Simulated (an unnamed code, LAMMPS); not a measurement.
# Site preference of C in place of Si in amorphous Si (128 atoms)

At which site of amorphous Si (128 atoms) does C in place of Si cost least, and what about the site decides it?

Method: Kohn-Sham DFT, PBE, PAW (set soft_2), plane waves, in the unnamed code.

## Step 1: The structure

The cell holds 128 atoms: 128 Si. Its edges and angles: a = 13.705 Å, b = 13.705 Å, c = 13.705 Å, α = 90.0°, β = 90.0°, γ = 90.0°. 128 atoms (128 Si) placed at random at 2.32 g/cm³, melted at 2500 K for 10 ps at fixed volume with the EDIP (Justo, Bazant, Kaxiras, Bulatov and Yip, Phys. Rev. B 58, 2539 (1998)). Quenched from 2500 K to 500 K at 50 K/ps and fixed volume, held 5 ps.

What the set-up can't give: The quench rate of 50 K/ps is orders of magnitude faster than experiment, which tends to freeze in extra defects. The starting topology of bonds comes from the classical model, and needn't be the one that DFT or experiment would give. Sampling is at Γ alone, for a cell whose shortest periodic width is 14 Å.

## Step 2: Single point at the start

A single point comes first, to see the forces before anything moves.

Input file input.yaml:

```yaml
crystal:
  lattice:
    - [13.705, 0.0, 0.0]
    - [0.0, 13.705, 0.0]
    - [0.0, 0.0, 13.705]
  atoms:
    - { symbol: Si, position: [0.64363, 0.03679, 0.83087] }
    - { symbol: Si, position: [0.31126, 0.33351, 0.90219] }
    - { symbol: Si, position: [0.92082, 0.73445, 0.53995] }
    - { symbol: Si, position: [0.69073, 0.57561, 0.53919] }
    - { symbol: Si, position: [0.94696, 0.63746, 0.85501] }
    - { symbol: Si, position: [0.22014, 0.76904, 0.75426] }
    - { symbol: Si, position: [0.37674, 0.80314, 0.54075] }
    - { symbol: Si, position: [0.74041, 0.49779, 0.97593] }
    - { symbol: Si, position: [0.5579, 0.81417, 0.68582] }
    - { symbol: Si, position: [0.33808, 0.98058, 0.31366] }
    - { symbol: Si, position: [0.25082, 0.17469, 0.96185] }
    - { symbol: Si, position: [0.73913, 0.80028, 0.70597] }
    - { symbol: Si, position: [0.98513, 0.80323, 0.38473] }
    - { symbol: Si, position: [0.93301, 0.29331, 0.50762] }
    - { symbol: Si, position: [0.77762, 0.37925, 0.26876] }
    - { symbol: Si, position: [0.23629, 0.3954, 0.62278] }
    - { symbol: Si, position: [0.57409, 0.83904, 0.96857] }
    - { symbol: Si, position: [0.73765, 0.47945, 0.40223] }
    - { symbol: Si, position: [0.01178, 0.51827, 0.11474] }
    - { symbol: Si, position: [0.48006, 0.85916, 0.11033] }
    - { symbol: Si, position: [0.48624, 0.78495, 0.835] }
    - { symbol: Si, position: [0.91492, 0.38388, 0.78502] }
    - { symbol: Si, position: [0.71416, 0.51193, 0.70015] }
    - { symbol: Si, position: [0.8587, 0.00064, 0.52385] }
    - { symbol: Si, position: [0.1102, 0.29105, 0.09745] }
    - { symbol: Si, position: [0.28295, 0.35808, 0.45729] }
    - { symbol: Si, position: [0.13439, 0.15862, 0.68884] }
    - { symbol: Si, position: [0.28041, 0.23067, 0.63944] }
    - { symbol: Si, position: [0.97476, 0.57324, 0.57171] }
    - { symbol: Si, position: [0.33442, 0.13104, 0.41001] }
    - { symbol: Si, position: [0.07794, 0.64653, 0.19873] }
    - { symbol: Si, position: [0.27384, 0.90468, 0.64465] }
    [... 90 atom lines left out ...]
    - { symbol: Si, position: [0.06872, 0.18691, 0.52148] }
    - { symbol: Si, position: [0.84039, 0.23733, 0.36714] }
    - { symbol: Si, position: [0.53389, 0.00815, 0.9623] }
    - { symbol: Si, position: [0.38453, 0.16703, 0.07306] }
    - { symbol: Si, position: [0.67066, 0.55878, 0.25397] }
    - { symbol: Si, position: [0.22056, 0.57022, 0.26668] }
kpoints:
  mp_grid: { grid: [1, 1, 1] }
hamiltonian:
  xc: pbe
scf:
  occupations: { method: gaussian, width: 0.05 }
output:
  forces: true
```

Command:

```bash
> dft run input.yaml --threads 4 --pin off --max-ram 8192MiB --backend cpu --events-out ev --progress --plain --runs-dir out
```

Numbers of over 12 decimals in the logs are rounded to 6 here.

The program printed:

```text
Engine: dft, aarch64-unknown-linux-gnu
Pseudopotentials: kind: paw
Pseudopotential: Si, paw, valence charge 4, recommended cutoff 420 eV (normal), Si.paw
[... 5 lines on functional and potentials left out ...]
Crystal: 128 atoms, lattice volume = 2574.169 Å³
Basis set: ecut = 420 eV, 50301 PW (Γ), exchange–correlation on 192×192×192 points (8 copies of the dense FFT grid, shifted against one another)
Bands: 384, of which v1, the nominal top of the filled ones, is band 256 counted from 1 (255 counted from 0)
Symmetry: 1 space group operations
Space group: P1 (ITA 1), of the structure as read, at distance tolerance 1.4e-4 Å
k-points: 1
[... 3 lines on functional and potentials left out ...]
Initial density: superposition of atomic densities (neutral atoms: chi_scale 0, normalization atom), corrected by the library's trained network
Initial wavefunctions: pseudopotential atomic-orbital guess
Functional: x = pbe(κ = 0.804, μ = 0.219515), c = pbe(β = 0.066725)
SCF iter   1: F=—  HF=-81332.963457 eV  |F-HF|=—  |Δ(HF+E_count)|=         —  Δρ=3.88e-3  dr2=1.17e0  ethr=1.77e-3  ⟨swp⟩=6.0  Hψ=1796  notcnv=0  defer=57
preconditioner: auto → Resta (q_TF=auto, 2.084 Å⁻¹)  ε∞=6.0  [insulator: Δε(μ)=0.095 eV  Ē_g=7.419 eV  σ=0.050 eV  W_gap=0.81  n_scr=388 (ndim 8)  ℏωp=16.6 eV  f_vac=0.004  D(μ)=26.39/eV (n_scr^D=92)  ε∞_Penn≈6.0]
SCF iter   2: F=—  HF=-81332.834446 eV  |F-HF|=—  |Δ(HF+E_count)|=   1.29e-1  Δρ=2.03e-3  dr2=1.95e-1  ethr=2.29e-4  ⟨swp⟩=1.0  Hψ=442  notcnv=0  defer=69
SCF iter   3: F=—  HF=-81332.811167 eV  |F-HF|=—  |Δ(HF+E_count)|=   2.33e-2  Δρ=4.52e-4  dr2=1.13e-2  ethr=3.80e-5  ⟨swp⟩=3.0  Hψ=623  notcnv=0
automatic band count: iteration 3 solves 297 bands in place of 384: the levels show a gap, and the empty bands left out lie too high to hold charge; the band table lists the bands solved (type scf.n_extra_bands for more)
SCF iter   4: F=—  HF=-81332.812308 eV  |F-HF|=—  |Δ(HF+E_count)|=   1.14e-3  Δρ=1.44e-4  dr2=1.13e-3  ethr=2.20e-6  ⟨swp⟩=3.0  Hψ=466  notcnv=0
SCF iter   5: F=—  HF=-81332.812856 eV  |F-HF|=—  |Δ(HF+E_count)|=   5.48e-4  Δρ=3.98e-5  dr2=1.55e-4  ethr=2.21e-7  ⟨swp⟩=2.0  Hψ=387  notcnv=0
SCF iter   6: F=—  HF=-81332.812924 eV  |F-HF|=—  |Δ(HF+E_count)|=   6.84e-5  Δρ=1.59e-5  dr2=2.58e-5  ethr=3.02e-8  ⟨swp⟩=2.0  Hψ=509  notcnv=0
SCF iter   7: F=—  HF=-81332.812540 eV  |F-HF|=—  |Δ(HF+E_count)|=   3.84e-4  Δρ=5.64e-6  dr2=3.48e-6  ethr=5.04e-9  ⟨swp⟩=2.0  Hψ=537  notcnv=0  defer=25
SCF iter   8: F=—  HF=-81332.812543 eV  |F-HF|=—  |Δ(HF+E_count)|=   2.44e-6  Δρ=1.96e-6  dr2=4.40e-7  ethr=6.80e-10  ⟨swp⟩=2.0  Hψ=442  notcnv=0  defer=25
SCF iter   9: F=-81332.812543 eV  HF=-81332.812543 eV  |F-HF|=1.11e-8  |Δ(HF+E_count)|=   3.45e-7  Δρ=7.86e-7  dr2=7.54e-8  ethr=1.95e-11  ⟨swp⟩=6.0  Hψ=1112  notcnv=0
SCF 1 converged in 9 iterations: F = -81332.812543 eV  dr2 = 7.54e-8
  greatest PAW one-centre occupation: 0.695 electrons in one spin orbital (limit 2), on the Si atom at site 80 (counted from 0), in its partial waves of l = 0
SCF converged after 9 iterations
Free energy (F): -81332.812543 eV
Harris-Foulkes:  -81332.812543 eV  (|F-HF|=1.11e-8)
Internal energy: -81332.763727 eV  (E = F + TS)
E sigma→0 (E₀):  -81332.788135 eV
Entropy (-TS):   -0.048816 eV (-0.381 meV/atom)
Fermi energy:    6.452575 eV
--- Per-component energies (eV) ---
  E_band       = 613.703706
  E_kinetic    = 5097.430409
  E_local      = -4391.937360  (includes V_loc(G=0)·N_el)
  E_nonlocal   = 3300.608170
  E_hartree    = 1424.417871
  E_xc         = -7042.352944
  E_vxc        = -5952.773362  (∫ρ·V_xc dr)
  E_paw        = -65605.169202  (= ΣΔE_a)
  E_vpaw       = -288.459660  (= ΣTr[D̂ρ^β])
  E_aug_tail   = 0.000836  (compensation charges beyond the density's cutoff)
  E_ewald      = -14115.761507
  E_smearing   = -0.048816  (= −TS)
  E_closure    = -0.000000  (closes the sum)
  Σ components = -81332.812543   (vs F -81332.812543, Δ=0.00e0)
--- Forces (eV/Å), atoms counted from 1 ---
  atom   1  Si    -0.03274594    -0.30663972    -0.26616457
  atom   2  Si    -0.22850748     0.38033912     0.10125759
  atom   3  Si     0.44455837     0.36147553    -0.23544118
  atom   4  Si    -1.24863812     0.23245469    -0.04094897
  atom   5  Si    -0.22277933    -0.03487554    -0.60715892
  atom   6  Si     0.33277626    -0.32397639     0.22631107
  atom   7  Si     0.61403416    -0.33103929    -0.04824236
  atom   8  Si     0.38032537     0.18056467     0.93586358
  atom   9  Si     1.64461037    -0.09767487    -0.43597511
  atom  10  Si    -0.89741740     0.35574549     0.34049004
  atom  11  Si     0.12745051     0.71202002     0.48217864
  atom  12  Si    -1.36517541    -0.74361397     0.20297068
  atom  13  Si    -1.30010739    -0.72519673     0.19975394
  atom  14  Si     0.05436895    -0.22144613     0.44392565
[...]
atom 127  Si    -0.52317238     0.87914914     0.49533208
  atom 128  Si     0.12929927     0.14723102     0.35828903
  max |Σ_I F_I| component: 3.43e-5 eV/Å
```

Elapsed: 22 s, on 4 threads of Arm Neoverse V2, shared host; peak memory 2.8 GiB.

The column dr2 measures how far the density is from self-consistency, as an energy; F and HF (Harris–Foulkes) agree once it is small.

The r.m.s. force at the start is 0.54 eV/Å.

## Step 3: Relaxation

The atoms are relaxed in the fixed cell, aiming at the force tolerance of the input.

Input file input.yaml:

```yaml
crystal:
  lattice:
    - [13.705, 0.0, 0.0]
    - [0.0, 13.705, 0.0]
    - [0.0, 0.0, 13.705]
  atoms:
    [... the 128 atom lines of step 2 ...]
kpoints:
  mp_grid: { grid: [1, 1, 1] }
hamiltonian:
  xc: pbe
scf:
  occupations: { method: gaussian, width: 0.05 }
output:
  forces: true
relax:
  f_tol: 0.05
  max_steps: 120
```

The program printed:

```text
[...]
Crystal: 128 atoms, lattice volume = 2574.169 Å³
Basis set: ecut = 420 eV, 50301 PW (Γ), exchange–correlation on 192×192×192 points (8 copies of the dense FFT grid, shifted against one another)
Bands: 384, of which v1, the nominal top of the filled ones, is band 256 counted from 1 (255 counted from 0)
Symmetry: 1 space group operations
[...]
k-points: 1
[...]
SCF iter   1: F=—  HF=-81332.963458 eV  |F-HF|=—  |Δ(HF+E_count)|=         —  Δρ=3.88e-3  dr2=1.17e0  ethr=1.77e-3  ⟨swp⟩=6.0  Hψ=1796  notcnv=0  defer=57
[...]
SCF iter   5: F=—  HF=-81332.812442 eV  |F-HF|=—  |Δ(HF+E_count)|=   5.32e-4  Δρ=3.94e-5  dr2=1.61e-4  ethr=2.27e-7  ⟨swp⟩=2.0  Hψ=376  notcnv=0  defer=112
SCF iter   6: F=-81332.812522 eV  HF=-81332.812524 eV  |F-HF|=1.18e-6  |Δ(HF+E_count)|=   8.20e-5  Δρ=1.62e-5  dr2=3.09e-5  ethr=1.22e-8  ⟨swp⟩=3.0  Hψ=1156  notcnv=0
SCF 1 converged in 6 iterations: F = -81332.812522 eV  dr2 = 3.09e-5
[...]
relax step   1: F+E_penalty+E_count = -81332.81252248 eV  Δ(F+E_penalty+E_count) = +0.000e0 eV  max|allowed force component| = 1.667e0 eV/Å  Δτ_max = 0.0000 Å  (6 SCF iters, dr2 threshold 6.25e-5 eV, accepted)
[...]
relax step   2: F+E_penalty+E_count = -81338.73708748 eV  Δ(F+E_penalty+E_count) = -5.925e0 eV  max|allowed force component| = 7.288e-1 eV/Å  Δτ_max = 0.1978 Å  (6 SCF iters, dr2 threshold 1.00e-4 eV, accepted)
[...]
relax step   3: F+E_penalty+E_count = -81340.84621324 eV  Δ(F+E_penalty+E_count) = -2.109e0 eV  max|allowed force component| = 4.025e-1 eV/Å  Δτ_max = 0.1984 Å  (6 SCF iters, dr2 threshold 3.32e-5 eV, accepted)
relax step   4: F+E_penalty+E_count = -81341.58506670 eV  Δ(F+E_penalty+E_count) = -7.389e-1 eV  max|allowed force component| = 4.297e-1 eV/Å  Δτ_max = 0.1947 Å  (6 SCF iters, dr2 threshold 3.10e-5 eV, accepted)
relax step   5: F+E_penalty+E_count = -81342.08151145 eV  Δ(F+E_penalty+E_count) = -4.964e-1 eV  max|allowed force component| = 3.408e-1 eV/Å  Δτ_max = 0.1937 Å  (6 SCF iters, dr2 threshold 5.63e-5 eV, accepted)
relax step   6: F+E_penalty+E_count = -81342.70758701 eV  Δ(F+E_penalty+E_count) = -6.261e-1 eV  max|allowed force component| = 5.328e-1 eV/Å  Δτ_max = 0.1941 Å  (6 SCF iters, dr2 threshold 7.30e-5 eV, accepted)
relax step   7: F+E_penalty+E_count = -81343.24533529 eV  Δ(F+E_penalty+E_count) = -5.377e-1 eV  max|allowed force component| = 4.430e-1 eV/Å  Δτ_max = 0.1946 Å  (6 SCF iters, dr2 threshold 1.00e-4 eV, accepted)
relax step   8: F+E_penalty+E_count = -81343.79988243 eV  Δ(F+E_penalty+E_count) = -5.545e-1 eV  max|allowed force component| = 3.615e-1 eV/Å  Δτ_max = 0.1936 Å  (5 SCF iters, dr2 threshold 1.00e-4 eV, accepted)
relax step   9: F+E_penalty+E_count = -81344.34790538 eV  Δ(F+E_penalty+E_count) = -5.480e-1 eV  max|allowed force component| = 3.038e-1 eV/Å  Δτ_max = 0.1953 Å  (6 SCF iters, dr2 threshold 8.71e-5 eV, accepted)
relax step  10: F+E_penalty+E_count = -81344.76754977 eV  Δ(F+E_penalty+E_count) = -4.196e-1 eV  max|allowed force component| = 2.704e-1 eV/Å  Δτ_max = 0.1930 Å  (6 SCF iters, dr2 threshold 6.15e-5 eV, accepted)
relax step  11: F+E_penalty+E_count = -81345.06401179 eV  Δ(F+E_penalty+E_count) = -2.965e-1 eV  max|allowed force component| = 1.759e-1 eV/Å  Δτ_max = 0.1942 Å  (6 SCF iters, dr2 threshold 5.17e-5 eV, accepted)
relax step  12: F+E_penalty+E_count = -81345.33852352 eV  Δ(F+E_penalty+E_count) = -2.745e-1 eV  max|allowed force component| = 2.025e-1 eV/Å  Δτ_max = 0.1913 Å  (6 SCF iters, dr2 threshold 1.31e-5 eV, accepted)
relax step  13: F+E_penalty+E_count = -81345.57218742 eV  Δ(F+E_penalty+E_count) = -2.337e-1 eV  max|allowed force component| = 4.227e-1 eV/Å  Δτ_max = 0.1935 Å  (6 SCF iters, dr2 threshold 1.74e-5 eV, accepted)
relax step  14: F+E_penalty+E_count = -81345.76672172 eV  Δ(F+E_penalty+E_count) = -1.945e-1 eV  max|allowed force component| = 5.475e-1 eV/Å  Δτ_max = 0.1398 Å  (6 SCF iters, dr2 threshold 1.00e-4 eV, accepted)
relax step  15: F+E_penalty+E_count = -81345.97643751 eV  Δ(F+E_penalty+E_count) = -2.097e-1 eV  max|allowed force component| = 2.586e-1 eV/Å  Δτ_max = 0.1946 Å  (6 SCF iters, dr2 threshold 1.00e-4 eV, accepted)
relax step  16: F+E_penalty+E_count = -81346.10531730 eV  Δ(F+E_penalty+E_count) = -1.289e-1 eV  max|allowed force component| = 4.066e-1 eV/Å  Δτ_max = 0.1951 Å  (6 SCF iters, dr2 threshold 1.49e-5 eV, accepted)
relax step  17: F+E_penalty+E_count = -81346.13917796 eV  Δ(F+E_penalty+E_count) = -3.386e-2 eV  max|allowed force component| = 2.826e-1 eV/Å  Δτ_max = 0.1998 Å  (6 SCF iters, dr2 threshold 3.69e-5 eV, accepted)
relax step  18: F+E_penalty+E_count = -81346.22486334 eV  Δ(F+E_penalty+E_count) = -8.569e-2 eV  max|allowed force component| = 1.385e-1 eV/Å  Δτ_max = 0.0828 Å  (6 SCF iters, dr2 threshold 3.86e-5 eV, accepted)
relax step  19: F+E_penalty+E_count = -81346.26798929 eV  Δ(F+E_penalty+E_count) = -4.313e-2 eV  max|allowed force component| = 1.647e-1 eV/Å  Δτ_max = 0.0635 Å  (6 SCF iters, dr2 threshold 4.60e-6 eV, accepted)
relax step  20: F+E_penalty+E_count = -81346.36031898 eV  Δ(F+E_penalty+E_count) = -9.233e-2 eV  max|allowed force component| = 3.314e-1 eV/Å  Δτ_max = 0.1980 Å  (6 SCF iters, dr2 threshold 6.51e-6 eV, accepted)
relax step  21: F+E_penalty+E_count = -81346.40967389 eV  Δ(F+E_penalty+E_count) = -4.935e-2 eV  max|allowed force component| = 6.745e-1 eV/Å  Δτ_max = 0.1615 Å  (6 SCF iters, dr2 threshold 1.00e-4 eV, accepted)
relax step  22: F+E_penalty+E_count = -81346.62349975 eV  Δ(F+E_penalty+E_count) = -2.138e-1 eV  max|allowed force component| = 5.543e-1 eV/Å  Δτ_max = 0.0846 Å  (6 SCF iters, dr2 threshold 1.00e-4 eV, accepted)
relax step  23: F+E_penalty+E_count = -81346.98885470 eV  Δ(F+E_penalty+E_count) = -3.654e-1 eV  max|allowed force component| = 2.964e-1 eV/Å  Δτ_max = 0.1986 Å  (6 SCF iters, dr2 threshold 1.00e-4 eV, accepted)
relax step  24: F+E_penalty+E_count = -81347.17509471 eV  Δ(F+E_penalty+E_count) = -1.862e-1 eV  max|allowed force component| = 2.319e-1 eV/Å  Δτ_max = 0.1941 Å  (6 SCF iters, dr2 threshold 2.51e-5 eV, accepted)
relax step  25: F+E_penalty+E_count = -81347.24992399 eV  Δ(F+E_penalty+E_count) = -7.483e-2 eV  max|allowed force component| = 1.909e-1 eV/Å  Δτ_max = 0.1013 Å  (6 SCF iters, dr2 threshold 1.54e-5 eV, accepted)
relax step  26: F+E_penalty+E_count = -81347.24717437 eV  Δ(F+E_penalty+E_count) = +2.750e-3 eV  max|allowed force component| = 2.152e-1 eV/Å  Δτ_max = 0.1969 Å  (6 SCF iters, dr2 threshold 2.23e-5 eV, rejected (line search))
relax step  27: F+E_penalty+E_count = -81347.30743396 eV  Δ(F+E_penalty+E_count) = -5.751e-2 eV  max|allowed force component| = 7.062e-2 eV/Å  Δτ_max = 0.0964 Å  (7 SCF iters, accepted)
relax step  28: F+E_penalty+E_count = -81347.31989137 eV  Δ(F+E_penalty+E_count) = -1.246e-2 eV  max|allowed force component| = 7.342e-2 eV/Å  Δτ_max = 0.0965 Å  (7 SCF iters, accepted)
[...]
relax step  29: F+E_penalty+E_count = -81347.32725948 eV  Δ(F+E_penalty+E_count) = -7.368e-3 eV  max|allowed force component| = 3.885e-2 eV/Å  Δτ_max = 0.0278 Å  (6 SCF iters, accepted)
SCF converged after 6 iterations
Free energy (F): -81347.327259 eV
[...]
Internal energy: -81347.322991 eV  (E = F + TS)
E sigma→0 (E₀):  -81347.325125 eV
Entropy (-TS):   -0.004268 eV (-0.033 meV/atom)
Fermi energy:    6.367227 eV
[...]
Σ components = -81347.327259   (vs F -81347.327259, Δ=0.00e0)
--- Forces (eV/Å), atoms counted from 1 ---
  atom   1  Si    -0.00602036    -0.00380756     0.00072340
  atom   2  Si     0.00447203     0.00225228     0.00735605
  atom   3  Si    -0.00915800     0.01054111     0.00417864
  atom   4  Si    -0.00384620     0.00085633    -0.00088094
[...]
atom 128  Si    -0.00730644    -0.01141930     0.00982299
  max |Σ_I F_I| component: 5.16e-5 eV/Å
--- Relaxed structure (29 steps of the walk, 28 accepted, 0 SCFs on fresh bases) ---
  F+E_penalty+E_count = -81347.32725948 eV   max|allowed force component| = 3.885e-2 eV/Å
  atoms:
    - { symbol: Si, position: [0.661071, 0.090885, 0.839215] }
    - { symbol: Si, position: [0.308132, 0.343306, 0.878000] }
    - { symbol: Si, position: [0.939434, 0.687215, 0.555808] }
    - { symbol: Si, position: [0.682990, 0.591942, 0.539717] }
[...]
- { symbol: Si, position: [0.239561, 0.566695, 0.271453] }
```

Elapsed: 7.2 min, on 4 threads; peak memory 2.8 GiB; 28 min of CPU time.

The relaxation converged after 29 steps, 14.5 eV below its start, with a largest force component of 0.039 eV/Å.

(Part 1 of 3 ends here.)

[Logs are printed without paths, hosts, clocks, repeated set-up lines and the standing remarks that a program may print on its own settings, such as how far it seeks lower states.]

[Hosts, paths, dates, database ids (printed as entryN), source tags and the programs' standing remarks are cut or masked in the printed files.]
